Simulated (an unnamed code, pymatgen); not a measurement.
## What cell gives these lines?

The list is the powder pattern of one crystalline phase, taken with X-rays of λ = 0.4138 Å. It contains Sr, Cr and H.

Calculated pattern (pymatgen): kinematic powder X-ray diffraction, neutral independent atoms without anomalous dispersion, Lorentz-polarisation factor of an unpolarised beam without monochromator, isotropic B of 0.61 Å² (Sr), 0.57 Å² (Cr) and 1.08 Å² (H). In this Laue class inequivalent planes fall at the same angle; a line is named by one strong member, which may differ between radiations. Listed are lines of intensity 1 or more between 0° and 25°.

2θ in degrees (relative intensity): 4.361 (1.7), 7.329 (3.6), 8.532 (100), 8.729 (28), 11.407 (5.2), 12.712 (31), 15.035 (19), 15.330 (18), 15.441 (30), 17.112 (1.6), 17.509 (2.7), 19.004 (2.4), 19.737 (7.3), 19.964 (14), 21.374 (1.5), 21.697 (7.2), 22.110 (4.3), 22.930 (1.2), 23.157 (3.8), 23.546 (7.3), 23.811 (5.9)

**Task.** Index the lines, give the cell and say what the absences tell of the space group.

The lines index on hexagonal axes, where 1/d² = 4(h² + hk + k²)/(3a²) + l²/c². Least squares over the listed lines gives 4/(3a²) = 0.095437 and 1/c² = 0.033824 Å⁻².

```
2θ (°)  1/d² obs  hkl  1/d² calc
 4.361   0.03382  001    0.03382
 7.329   0.09543  100    0.09544
 8.532   0.12926  011    0.12926
 8.729   0.13529  002    0.13530
11.407   0.23072  102    0.23073
12.712   0.28630  110    0.28631
15.035   0.39984  013    0.39985
15.330   0.41559  201    0.41557
15.441   0.42159  112    0.42161
17.112   0.51706  022    0.51704
17.509   0.54115  004    0.54118
19.004   0.63662  104    0.63662
19.737   0.68618  203    0.68616
19.964   0.70189  211    0.70188
21.374   0.80335  212    0.80335
21.697   0.82752  114    0.82749
22.110   0.85892  300    0.85893
22.930   0.92295  024    0.92293
23.157   0.94106  015    0.94103
23.546   0.97249  123    0.97247
23.811   0.99419  302    0.99423
```

Cell: a = 3.738 Å, c = 5.437 Å; volume 65.8 Å³.

In the true structure no condition holds for general hkl: the lattice is primitive. The space group sets no further condition on zones or rows. Absences alone leave P3, P-3, P312, P321, P3m1, P31m, P-31m, P-3m1, P6, P-6, P6/m, P622, P6mm, P-6m2, P-62m and P6/mmm; intensities must choose among them.

The lines alone don't give the cell's content. In the model, 1 formula unit of SrCr2H2 fills the cell, 13.2 Å³ a site, density 4.89 g/cm³.

The pattern was computed from this structure, SrCr₂H₂, P-3m1 (no. 164):

| site | atom | x | y | z |
| --- | --- | --- | --- | --- |
| 1a | Sr | 0 | 0 | 0 |
| 2d | Cr | 2/3 | 1/3 | 0.5266 |
| 2d | H | 2/3 | 1/3 | 0.8262 |

A made-up structure: cell and coordinates come from a PBEsol relaxation of a made-up starting structure.

Wall times of the underlying runs (SrCr2H2), all on 4 threads of Intel Xeon Platinum 8375C at 2.90GHz (Ice Lake), shared host:

| program | run | level | atoms | k-mesh | cutoff | wall time |
| --- | --- | --- | --- | --- | --- | --- |
| pymatgen | X-ray powder pattern | – | – | – | – | 2.4 s |
| unnamed code | cell relaxation | PBEsol, spin-polarised | 5 | 7×7×6 | 420 eV | 48 s |

[Logs are printed without paths, hosts, clocks, repeated set-up lines and the standing remarks that a program may print on its own settings, such as how far it seeks lower states.]

[A formula made up here can match a known compound.]
